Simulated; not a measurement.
## Lattice dynamics of AgHPd (built on the sites of a database entry of LiHPd)

How does AgHPd (built on the sites of a database entry of LiHPd) vibrate, and is this structure a minimum?

Calculated with an electronic-structure code; DFT r2SCAN, scalar-relativistic, plane waves, PAW.

The structure was built from a prototype and need not be the compound's stable phase.

## 1. The structure

It takes space group P4/mmm (No. 123, tetragonal). The conventional cell has a = 2.916 Å, b = 2.916 Å, c = 4.097 Å, α = 90.00°, β = 90.00°, γ = 90.00°. Ag has 2 H at 2.05 Å nearest. Nearest to H lie 2 Ag at 2.05 Å and 4 Pd at 2.06 Å. Nearest to Pd lie 4 H at 2.06 Å. Farther neighbours are not listed.

## 2. Bringing the structure to rest

Harmonic phonons are second derivatives at a point where the forces vanish, and they are wanted at zero stress, so atoms and cell are relaxed first.

input.yaml reads:

```yaml
crystal:
  lattice:
    - [2.91645, 0.0, 0.0]
    - [0.0, 2.91645, 0.0]
    - [0.0, 0.0, 4.09674]
  atoms:
    - { symbol: Ag, position: [0.5, 0.5, 0.5] }
    - { symbol: H, position: [0.5, 0.5, 0.0] }
    - { symbol: Pd, position: [0.0, 0.0, 0.0] }
kpoints:
  mp_grid: { grid: [14, 14, 10] }
hamiltonian:
  xc: r2scan
scf:
  occupations: { method: gaussian, width: 0.1 }
output:
  forces: true
  stress: true
  eigenvalues: true
  write_density: true
  write_potential: true
  elf: true
  volumetric_format: npy
relax:
  adjacent_minimum: "off"
  f_tol: 0.005
  max_steps: 80
  cell: { stress_tol: 0.05 }
```

Launch:

```bash
$ dft run input.yaml --threads 8 --pin off --max-ram 14336MiB --backend cpu --events-out ev --progress --plain --runs-dir out
```

Numbers of over 12 decimals in the logs are rounded to 6 here.

Output:

```text
Engine: dft, aarch64-unknown-linux-gnu
Pseudopotentials: kind: paw
Pseudopotential: Ag, paw, valence charge 19, recommended cutoff 500 eV (meta_gga), Ag.paw
Pseudopotential: H, paw, valence charge 1, recommended cutoff 500 eV (meta_gga), H.paw
Pseudopotential: Pd, paw, valence charge 18, recommended cutoff 500 eV (meta_gga), Pd.paw
Functional definition: r2SCAN
  parameter k0 = 0.174
  parameter k1 = 0.065
  parameter a1 = 4.9479
  exchange = r2scan_x(k0 = k0, k1 = k1, a1 = a1)
  correlation = r2scan_c
Crystal: 3 atoms, lattice volume = 34.846 Å³
Basis set: ecut = 500 eV, 903 PW (Γ), exchange–correlation on 96×96×120 points (64 copies of the dense FFT grid, shifted against one another)
Bands: 23, of which v1, the nominal top of the filled ones, is band 19 counted from 1 (18 counted from 0)
Symmetry: 16 space group operations
Space group: P4/mmm (ITA 123), of the structure as read, at distance tolerance 3.3e-5 Å
k-points: 216 of 1960
Non-local potential: Ag, projectors of the file, l = 0: 3, l = 1: 2, l = 2: 2, l = 3: 1
Non-local potential: H, projectors of the file, l = 0: 2, l = 1: 1
Non-local potential: Pd, projectors of the file, l = 0: 2, l = 1: 2, l = 2: 2, l = 3: 1
PAW form: soft (Blöchl's): semilocal exchange-correlation on the pseudo side does not see the compensation charge
PAW frozen core: Ag, regenerated for the run's functional (the file was generated under x = pbe(κ = 0.804, μ = 0.219515), c = pbe(β = 0.066725))
PAW frozen core: Pd, regenerated for the run's functional (the file was generated under x = pbe(κ = 0.804, μ = 0.219515), c = pbe(β = 0.066725))
PAW one-centre angular grid: Ag, 590 points (default); XC on 160 Gauss nodes
PAW one-centre angular grid: H, 302 points (default); XC on 160 Gauss nodes
PAW one-centre angular grid: Pd, 590 points (default); XC on 160 Gauss nodes
Initial density: superposition of atomic densities (neutral atoms: chi_scale 0, normalization atom), corrected by the library's trained network
Initial wavefunctions: pseudopotential atomic-orbital guess
Functional: x = r2scan, c = r2scan; τ floored in thin density (d = 2e-4 eV/Å³)
SCF iter   1: F=—  HF=-14605.817482 eV  |F-HF|=—  |Δ(HF+E_count)|=         —  Δρ=1.67e-2  dr2=8.84e-2  dr2_τ=6.76e-3  ethr=1.77e-3  ⟨swp⟩=5.1  Hψ=19507  notcnv=0
preconditioner: auto → Kerker (q_TF=auto, 2.768 Å⁻¹)  [metal: Δε(μ)=0.028 eV  Ē_g=10.405 eV  σ=0.100 eV  W_gap=0.16  n_scr=14 (ndim 8)  ℏωp=29.5 eV  f_vac=0.000  D(μ)=0.41/eV (n_scr^D=0)]
SCF iter   2: F=—  HF=-14605.810149 eV  |F-HF|=—  |Δ(HF+E_count)|=   7.33e-3  Δρ=7.95e-3  dr2=1.29e-2  dr2_τ=1.80e-3  ethr=2.33e-4  ⟨swp⟩=1.5  Hψ=7060  notcnv=0  defer=4
SCF iter   3: F=—  HF=-14605.812126 eV  |F-HF|=—  |Δ(HF+E_count)|=   1.98e-3  Δρ=3.51e-3  dr2=5.13e-3  dr2_τ=2.48e-4  ethr=3.40e-5  ⟨swp⟩=1.0  Hψ=4955  notcnv=0  defer=4
SCF iter   4: F=—  HF=-14605.811853 eV  |F-HF|=—  |Δ(HF+E_count)|=   2.73e-4  Δρ=9.16e-4  dr2=5.07e-4  dr2_τ=2.27e-5  ethr=1.35e-5  ⟨swp⟩=2.0  Hψ=5425  notcnv=0  defer=4
SCF iter   5: F=—  HF=-14605.811891 eV  |F-HF|=—  |Δ(HF+E_count)|=   3.74e-5  Δρ=4.32e-4  dr2=1.14e-4  dr2_τ=2.90e-6  ethr=1.33e-6  ⟨swp⟩=2.1  Hψ=6784  notcnv=0  defer=4
SCF iter   6: F=—  HF=-14605.811900 eV  |F-HF|=—  |Δ(HF+E_count)|=   9.39e-6  Δρ=1.48e-4  dr2=9.07e-6  dr2_τ=3.93e-7  ethr=3.00e-7  ⟨swp⟩=2.0  Hψ=7044  notcnv=0  defer=4
SCF iter   7: F=—  HF=-14605.811927 eV  |F-HF|=—  |Δ(HF+E_count)|=   2.71e-5  Δρ=3.74e-5  dr2=4.44e-7  dr2_τ=2.21e-8  ethr=2.39e-8  ⟨swp⟩=2.0  Hψ=7190  notcnv=0  defer=4
SCF iter   8: F=-14605.811928 eV  HF=-14605.811928 eV  |F-HF|=2.49e-8  |Δ(HF+E_count)|=   5.32e-7  Δρ=1.26e-5  dr2=4.81e-8  dr2_τ=1.23e-9  ethr=2.63e-10  ⟨swp⟩=9.2  Hψ=32661  notcnv=0
SCF 1 converged in 8 iterations: F = -14605.811928 eV  dr2 = 4.81e-8
  greatest PAW one-centre occupation: 1.003 electrons in one spin orbital (limit 2), on the Pd atom at site 2 (counted from 0), in its partial waves of l = 0
relax step   1: F+E_penalty+E_count = -14605.81192781 eV  Δ(F+E_penalty+E_count) = +0.000e0 eV  max|allowed force component| = 1.648e-28 eV/Å  Δτ_max = 0.0000 Å  P = -1.345 GPa  Ω = 34.846 Å³  (8 SCF iters, dr2 threshold 1.00e-7 eV, accepted)
Crystal: 3 atoms, lattice volume = 34.102 Å³
Basis set: ecut = 500 eV, 879 PW (Γ), exchange–correlation on 96×96×120 points (64 copies of the dense FFT grid, shifted against one another)
Initial density: handed on by an earlier stage of this run
Initial wavefunctions: those handed on with the density
iter 1 solved again at ethr=4.29e-5 eV; its pass at ethr=3.10e-3 eV (dr2=1.63e-2 eV) is discarded
SCF iter   1: F=—  HF=-14605.699113 eV  |F-HF|=—  |Δ(HF+E_count)|=         —  Δρ=6.52e-3  dr2=1.59e-2  dr2_τ=1.40e-1  ethr=4.29e-5  ⟨swp⟩=1.1  Hψ=24828  notcnv=0
preconditioner: auto → Kerker (q_TF=auto, 2.778 Å⁻¹)  [metal: Δε(μ)=0.013 eV  Ē_g=10.537 eV  σ=0.100 eV  W_gap=0.07  n_scr=14 (ndim 8)  ℏωp=29.8 eV  f_vac=0.000  D(μ)=0.52/eV (n_scr^D=2)]
SCF iter   2: F=—  HF=-14605.859881 eV  |F-HF|=—  |Δ(HF+E_count)|=   1.61e-1  Δρ=2.86e-3  dr2=1.30e-3  dr2_τ=3.70e-4  ethr=4.19e-5  ⟨swp⟩=2.0  Hψ=9936  notcnv=0
SCF iter   3: F=—  HF=-14605.860039 eV  |F-HF|=—  |Δ(HF+E_count)|=   1.57e-4  Δρ=1.72e-3  dr2=5.12e-4  dr2_τ=3.84e-5  ethr=3.41e-6  ⟨swp⟩=1.0  Hψ=5160  notcnv=0
SCF iter   4: F=—  HF=-14605.860135 eV  |F-HF|=—  |Δ(HF+E_count)|=   9.60e-5  Δρ=2.00e-4  dr2=8.34e-6  dr2_τ=2.61e-6  ethr=1.35e-6  ⟨swp⟩=2.5  Hψ=8248  notcnv=0
SCF iter   5: F=—  HF=-14605.860126 eV  |F-HF|=—  |Δ(HF+E_count)|=   9.20e-6  Δρ=7.81e-5  dr2=1.51e-6  dr2_τ=1.08e-7  ethr=2.20e-8  ⟨swp⟩=2.5  Hψ=8959  notcnv=0
SCF iter   6: F=-14605.860127 eV  HF=-14605.860127 eV  |F-HF|=1.05e-7  |Δ(HF+E_count)|=   1.50e-6  Δρ=2.76e-5  dr2=1.80e-7  dr2_τ=5.45e-9  ethr=7.89e-10  ⟨swp⟩=9.1  Hψ=33890  notcnv=0
SCF 2 converged in 6 iterations: F = -14605.860127 eV  dr2 = 1.80e-7
relax step   2: F+E_penalty+E_count = -14605.86012712 eV  Δ(F+E_penalty+E_count) = -4.820e-2 eV  max|allowed force component| = 2.120e-30 eV/Å  Δτ_max = 0.0000 Å  P = +1.932 GPa  Ω = 34.102 Å³  energy of the carried Pulay correction = +9.120e-4 eV  (6 SCF iters, dr2 threshold 3.00e-7 eV, accepted)
Crystal: 3 atoms, lattice volume = 35.270 Å³
Basis set: ecut = 500 eV, 881 PW (Γ), exchange–correlation on 96×96×120 points (64 copies of the dense FFT grid, shifted against one another)
iter 1 solved again at ethr=5.37e-5 eV; its pass at ethr=3.10e-3 eV (dr2=2.04e-2 eV) is discarded
SCF iter   1: F=—  HF=-14605.718997 eV  |F-HF|=—  |Δ(HF+E_count)|=         —  Δρ=7.08e-3  dr2=2.07e-2  dr2_τ=1.57e-1  ethr=5.37e-5  ⟨swp⟩=1.0  Hψ=24746  notcnv=0
preconditioner: auto → Kerker (q_TF=auto, 2.762 Å⁻¹)  [metal: Δε(μ)=0.036 eV  Ē_g=10.295 eV  σ=0.100 eV  W_gap=0.20  n_scr=14 (ndim 8)  ℏωp=29.3 eV  f_vac=0.000  D(μ)=0.40/eV (n_scr^D=2)]
SCF iter   2: F=—  HF=-14605.870616 eV  |F-HF|=—  |Δ(HF+E_count)|=   1.52e-1  Δρ=3.66e-3  dr2=2.44e-3  dr2_τ=7.27e-4  ethr=5.37e-5  ⟨swp⟩=2.0  Hψ=9946  notcnv=0
SCF iter   3: F=—  HF=-14605.870836 eV  |F-HF|=—  |Δ(HF+E_count)|=   2.20e-4  Δρ=2.01e-3  dr2=8.05e-4  dr2_τ=6.32e-5  ethr=6.41e-6  ⟨swp⟩=2.1  Hψ=7680  notcnv=0
SCF iter   4: F=—  HF=-14605.871100 eV  |F-HF|=—  |Δ(HF+E_count)|=   2.64e-4  Δρ=7.20e-4  dr2=2.12e-4  dr2_τ=9.06e-6  ethr=2.12e-6  ⟨swp⟩=2.0  Hψ=7733  notcnv=0
SCF iter   5: F=—  HF=-14605.871063 eV  |F-HF|=—  |Δ(HF+E_count)|=   3.74e-5  Δρ=4.13e-4  dr2=6.86e-5  dr2_τ=2.85e-6  ethr=5.57e-7  ⟨swp⟩=2.1  Hψ=8526  notcnv=0
SCF iter   6: F=—  HF=-14605.871055 eV  |F-HF|=—  |Δ(HF+E_count)|=   8.12e-6  Δρ=1.42e-4  dr2=1.03e-5  dr2_τ=2.83e-7  ethr=1.81e-7  ⟨swp⟩=1.5  Hψ=5169  notcnv=0
SCF iter   7: F=—  HF=-14605.871053 eV  |F-HF|=—  |Δ(HF+E_count)|=   1.34e-6  Δρ=3.58e-5  dr2=4.60e-7  dr2_τ=1.98e-8  ethr=2.72e-8  ⟨swp⟩=2.1  Hψ=7226  notcnv=0
SCF iter   8: F=-14605.871053 eV  HF=-14605.871053 eV  |F-HF|=1.46e-8  |Δ(HF+E_count)|=   1.92e-7  Δρ=1.15e-5  dr2=3.95e-8  dr2_τ=1.66e-9  ethr=7.89e-10  ⟨swp⟩=8.7  Hψ=30932  notcnv=0
SCF 3 converged in 8 iterations: F = -14605.871053 eV  dr2 = 3.95e-8
relax step   3: F+E_penalty+E_count = -14605.87105344 eV  Δ(F+E_penalty+E_count) = -1.093e-2 eV  max|allowed force component| = 1.735e-29 eV/Å  Δτ_max = 0.0000 Å  P = -2.062 GPa  Ω = 35.270 Å³  energy of the carried Pulay correction = -3.346e-4 eV  (8 SCF iters, dr2 threshold 3.00e-7 eV, accepted)
[...]
relax step   4: F+E_penalty+E_count = -14605.87529488 eV  Δ(F+E_penalty+E_count) = -4.241e-3 eV  max|allowed force component| = 4.191e-30 eV/Å  Δτ_max = 0.0000 Å  P = +0.246 GPa  Ω = 34.673 Å³  energy of the carried Pulay correction = +3.285e-4 eV  (7 SCF iters, dr2 threshold 3.00e-7 eV, accepted)
[...]
relax step   5: F+E_penalty+E_count = -14605.87545040 eV  Δ(F+E_penalty+E_count) = -1.555e-4 eV  max|allowed force component| = 6.311e-30 eV/Å  Δτ_max = 0.0000 Å  P = -0.009 GPa  Ω = 34.704 Å³  energy of the carried Pulay correction = +2.857e-4 eV  (5 SCF iters, dr2 threshold 3.00e-7 eV, accepted)
[...]
relax step   6: F+E_penalty+E_count = -14605.87545943 eV  Δ(F+E_penalty+E_count) = -9.027e-6 eV  max|allowed force component| = 5.933e-30 eV/Å  Δτ_max = 0.0000 Å  P = +0.001 GPa  Ω = 34.707 Å³  energy of the carried Pulay correction = +2.834e-4 eV  (5 SCF iters, dr2 threshold 1.32e-8 eV, accepted)
[...]
relax step   7: F+E_penalty+E_count = -14605.87608235 eV  Δ(F+E_penalty+E_count) = -6.229e-4 eV  max|allowed force component| = 1.053e-29 eV/Å  Δτ_max = 0.0000 Å  P = +0.001 GPa  Ω = 34.707 Å³  stress off target by 8.32e-2 GPa  SCF on the basis re-selected at this cell (its energy is not comparable with the rows above)  (8 SCF iters)
[...]
relax step   8: F+E_penalty+E_count = -14605.87608640 eV  Δ(F+E_penalty+E_count) = -4.056e-6 eV  max|allowed force component| = 4.470e-30 eV/Å  Δτ_max = 0.0000 Å  P = -0.001 GPa  Ω = 34.714 Å³  energy of the carried Pulay correction = -7.560e-6 eV  (5 SCF iters, dr2 threshold 1.73e-8 eV, accepted)
iter 1 solved again at ethr=7.39e-9 eV; its pass at ethr=3.10e-3 eV (dr2=2.81e-6 eV) is discarded
SCF iter   1: F=—  HF=-14605.876101 eV  |F-HF|=—  |Δ(HF+E_count)|=         —  Δρ=6.48e-6  dr2=8.02e-9  dr2_τ=7.97e-9  ethr=7.39e-9  ⟨swp⟩=4.0  Hψ=33920  notcnv=0
preconditioner: auto → Kerker (q_TF=auto, 2.770 Å⁻¹)  [metal: Δε(μ)=0.039 eV  Ē_g=10.408 eV  σ=0.100 eV  W_gap=0.21  n_scr=14 (ndim 8)  ℏωp=29.6 eV  f_vac=0.000  D(μ)=0.42/eV (n_scr^D=2)]
SCF iter   2: F=—  HF=-14605.876101 eV  |F-HF|=—  |Δ(HF+E_count)|=   6.08e-7  Δρ=3.53e-6  dr2=3.38e-9  dr2_τ=5.39e-10  ethr=2.11e-11  ⟨swp⟩=2.0  Hψ=7402  notcnv=0
SCF iter   3: F=—  HF=-14605.876101 eV  |F-HF|=—  |Δ(HF+E_count)|=  9.75e-10  Δρ=1.01e-6  dr2=9.33e-10  dr2_τ=3.74e-11  ethr=8.91e-12  ⟨swp⟩=2.8  Hψ=8386  notcnv=0
SCF iter   4: F=—  HF=-14605.876101 eV  |F-HF|=—  |Δ(HF+E_count)|=  4.73e-11  Δρ=5.46e-7  dr2=1.16e-10  dr2_τ=9.89e-12  ethr=2.46e-12  ⟨swp⟩=2.1  Hψ=5676  notcnv=0
SCF iter   5: F=-14605.876101 eV  HF=-14605.876101 eV  |F-HF|=7.28e-12  |Δ(HF+E_count)|=  1.09e-11  Δρ=1.31e-7  dr2=3.49e-12  dr2_τ=7.43e-13  ethr=1.00e-12  ⟨swp⟩=5.2  Hψ=20634  notcnv=0
SCF 9 converged in 5 iterations: F = -14605.876101 eV  dr2 = 3.49e-12
relax step   9: F+E_penalty+E_count = -14605.87610081 eV  Δ(F+E_penalty+E_count) = -1.440e-5 eV  max|allowed force component| = 2.141e-30 eV/Å  Δτ_max = 0.0000 Å  P = -0.000 GPa  Ω = 34.714 Å³  stress off target by 1.03e-3 GPa  SCF on the basis re-selected at this cell (its energy is not comparable with the rows above)  (5 SCF iters)
basis re-selected at this cell: Δ(F+E_penalty+E_count) = -1.440e-5 eV, ΔP = +0.000 GPa vs the last step (what re-selecting the basis moved, of the pressure what is left beyond the Pulay correction that the steps carried, after the strain that the cell walked since its last selection, with what the two solves' SCF thresholds leave and, on support functions, any second-order correction that the steps lacked; it is no m [...]
SCF converged after 5 iterations
Free energy (F): -14605.876101 eV
Harris-Foulkes:  -14605.876101 eV  (|F-HF|=7.28e-12)
Internal energy: -14605.874009 eV  (E = F + TS)
E sigma→0 (E₀):  -14605.875055 eV
Entropy (-TS):   -0.002092 eV (-0.697 meV/atom)
Fermi energy:    17.393793 eV
--- Per-component energies (eV) ---
  E_band       = -444.122170
  E_kinetic    = 1057.592020
  E_local      = -4135.120893  (includes V_loc(G=0)·N_el)
  E_nonlocal   = 301.714318
  E_hartree    = 1790.323399
  E_xc         = -347.814039
  E_vxc        = -508.170997  (∫ρ·V_xc dr)
  E_paw        = -7696.197692  (= ΣΔE_a)
  E_vpaw       = -777.426995  (= ΣTr[D̂ρ^β])
  E_aug_tail   = -0.000126  (compensation charges beyond the density's cutoff)
  E_vtau       = 36.643705  (kinetic-family band-sum trace: ∫τ·v_τ [+ j·A + Jᵃ·Aᵃ] dr)
  E_ewald      = -5575.409598
  E_core_change = -0.961397  (= ΣΔE_core)
  E_smearing   = -0.002092  (= −TS)
  E_closure    = 0.000000  (closes the sum)
  Σ components = -14605.876101   (vs F -14605.876101, Δ=0.00e0)
--- Forces (eV/Å), atoms counted from 1 ---
  atom   1  Ag    -0.00000000     0.00000000     0.00000000
  atom   2  H      0.00000000     0.00000000     0.00000000
  atom   3  Pd    -0.00000000    -0.00000000     0.00000000
  max |Σ_I F_I| component: 3.04e-30 eV/Å
--- Stress (GPa, compression-positive) ---
       -0.000932      -0.000000      -0.000000
       -0.000000      -0.000932       0.000000
       -0.000000       0.000000       0.001029
  P = ⅓ Tr σ = -0.0003 GPa (-0.003 kbar)
--- Band table (eV; the first three rows and the last of 216) ---
  k-point 0: bands = [... 15 lower, 13.9164, 15.9008, 15.9008, 15.9612, 18.0970, 21.4679, 29.1471, 29.1471]
  k-point 1: bands = [... 15 lower, 13.9194, 15.8530, 15.8530, 15.9569, 17.4765, 22.2034, 29.3079, 29.3079]
  k-point 2: bands = [... 15 lower, 13.9275, 15.7255, 15.7255, 15.9458, 16.3748, 23.6205, 29.7729, 29.7729]
  k-point 215: bands = [... 15 lower, 14.6659, 15.3817, 16.9472, 21.8522, 23.2673, 23.2673, 24.1760, 24.1760]
--- Relaxed structure (7 steps of the walk, 7 accepted, 2 SCFs on fresh bases) ---
  F+E_penalty+E_count = -14605.87610081 eV   max|allowed force component| = 2.141e-30 eV/Å   (the final SCF, on the basis selected at the relaxed cell)
  cell:  # Å, volume = 34.7138 Å³
    - [2.813894, 0, 0]
    - [0, 2.813894, 0]
    - [0, 0, 4.384168]
  atoms:
    - { symbol: Ag, position: [0.5, 0.5, 0.5] }
    - { symbol: H, position: [0.5, 0.5, 0] }
    - { symbol: Pd, position: [0, 0, 0] }
```

The job ended after 44 s (8 threads of Arm Neoverse N1, shared host; peak memory 0.62 GiB; 5.5 min of CPU time).

Relaxation path:

| step | energy less that of the first step (eV) | largest force component (eV/Å) | pressure (GPa) | volume (Å³) |
| --- | --- | --- | --- | --- |
| 1 | 0.0000 | 0.0000 | -1.34 | 34.85 |
| 2 | -0.0482 | 0.0000 | 1.93 | 34.10 |
| 3 | -0.0591 | 0.0000 | -2.06 | 35.27 |
| 4 | -0.0634 | 0.0000 | 0.25 | 34.67 |
| 5 | -0.0635 | 0.0000 | -0.01 | 34.70 |
| 6 | -0.0635 | 0.0000 | 0.00 | 34.71 |
| 7* | -0.0642 | 0.0000 | 0.00 | 34.71 |
| 8 | -0.0642 | 0.0000 | 0.00 | 34.71 |
| 9* | -0.0642 | 0.0000 | 0.00 | 34.71 |

Relaxation steps marked * repeat the geometry before them on a plane-wave basis chosen anew for their cell, so energy and pressure can jump there.

Forces are held to the 16 operations that the run works with; a distortion that breaks them can't arise in this run.

| conventional cell, symmetrised | before | after | change |
| --- | --- | --- | --- |
| a (Å) | 2.916 | 2.814 | -3.5 % |
| b (Å) | 2.916 | 2.814 | -3.5 % |
| c (Å) | 4.097 | 4.384 | +7.0 % |
| volume (Å³/atom) | 11.62 | 11.57 | -0.4 % |

Final coordinates:

```xyz
3
Lattice="2.8139 0.0000 0.0000 0.0000 2.8139 0.0000 0.0000 0.0000 4.3842" Properties=species:S:1:pos:R:3 pbc="T T T"
Ag    1.4069    1.4069    2.1921
H     1.4069    1.4069    0.0000
Pd    0.0000    0.0000    0.0000
```

Numbers from this step:

- pressure: -2.78e-4 GPa
- volume per atom: 11.57 Å³
- gap on the k-mesh: 0 eV

Electrostatic potential energy in the ac plane at fractional y = 0.500, with atoms of Ag and H within 0.2 Å of it. With pseudopotentials it is smooth inside the atoms' cores, unlike the true potential.

Ten even steps from '_' (-23 eV) to '@' (19 eV):
```
@@@@@@@@@@%%==____==%%@@@@@@@@
@@@@@@@@@@@@%%****%%@@@@@@@@@@
@@@@@@@@@@@@@@@@@@@@@@@@@@@@@@
@@@@@@@@@@@@@@@@@@@@@@@@@@@@@@
@@@@@@@@@@@@@@@@@@@@@@@@@@@@@@
@@@@@@@@@@%%########%%@@@@@@@@
@@@@@@@@##**++====++**##@@@@@@
@@@@@@##++--::::::::--++##@@@@
@@@@%%**==::..____..::==**%%@@
@@@@%%++--..________..--++%%@@
@@@@##++::____________::++##@@
@@@@%%++--..________..--++%%@@
@@@@%%**==::..____..::==**%%@@
@@@@@@##++--::::::::--++##@@@@
@@@@@@@@##**++====++**##@@@@@@
@@@@@@@@@@%%########%%@@@@@@@@
@@@@@@@@@@@@@@@@@@@@@@@@@@@@@@
@@@@@@@@@@@@@@@@@@@@@@@@@@@@@@
@@@@@@@@@@@@@@@@@@@@@@@@@@@@@@
@@@@@@@@@@@@%%****%%@@@@@@@@@@
@@@@@@@@@@%%==____==%%@@@@@@@@
@@@@@@@@@@##::____::##@@@@@@@@
```
Columns run along a (2.8 Å; values clipped at the 3rd and 97th percentile), rows up along c (4.4 Å). Atoms in or near the plane, at fractional coordinates: Ag at (0.50, 0.50), H at (0.50, 0.00).

Valence density in the ac plane at fractional y = 0.500, with atoms of Ag and H within 0.2 Å of it. It is the smooth field of the valence electrons, not physical close to the nuclei.

Ten even steps from '0' (0 e/Å³) to '9' (20 e/Å³):
```
000000000000000
000000000000000
000000000000000
000000000000000
000000000000000
000000000000000
000000000000000
000001222210000
000012455421000
000014688641000
000024799742000
000014688641000
000012455421000
000001222210000
000000000000000
000000000000000
000000000000000
000000000000000
000000000000000
000000000000000
000000000000000
000000000000000
```
Columns run along a (2.8 Å), rows up along c (4.4 Å). Atoms in or near the plane, at fractional coordinates: Ag at (0.50, 0.50), H at (0.50, 0.00).

ELF in the ac plane at fractional y = 0.500, with atoms of Ag and H within 0.2 Å of it. It is the smooth field of the valence electrons, not physical close to the nuclei.

Ten even steps from '_' (0.13) to '@' (0.98):
```
______..--##@@@@@@@@##--..____
______..::++##%%%%##++::..____
________..--==++++==--..______
____________........__________
______________________________
______________....____________
________....::----::....______
______..::--========--::..____
______::--==++****++==--::____
____..::==++**####**++==::..__
____..::==++##%%%%##++==::..__
____..::==++**####**++==::..__
______::--==++****++==--::____
______..::--========--::..____
________....::----::....______
______________....____________
______________________________
____________........__________
________..--==++++==--..______
______..::++##%%%%##++::..____
______..--##@@@@@@@@##--..____
______..==##@@@@@@@@##==..____
```
Columns run along a (2.8 Å), rows up along c (4.4 Å). Atoms in or near the plane, at fractional coordinates: Ag at (0.50, 0.50), H at (0.50, 0.00).

In this step the volume went from 11.62 to 11.57 Å³/atom.

[end of part 1 of 2]

[Logs are printed without paths, hosts, clocks, repeated set-up lines and the standing remarks that a program may print on its own settings, such as how far it seeks lower states.]

[Hosts, paths, dates, database ids (printed as entryN), source tags and the programs' standing remarks are cut or masked in the printed files.]
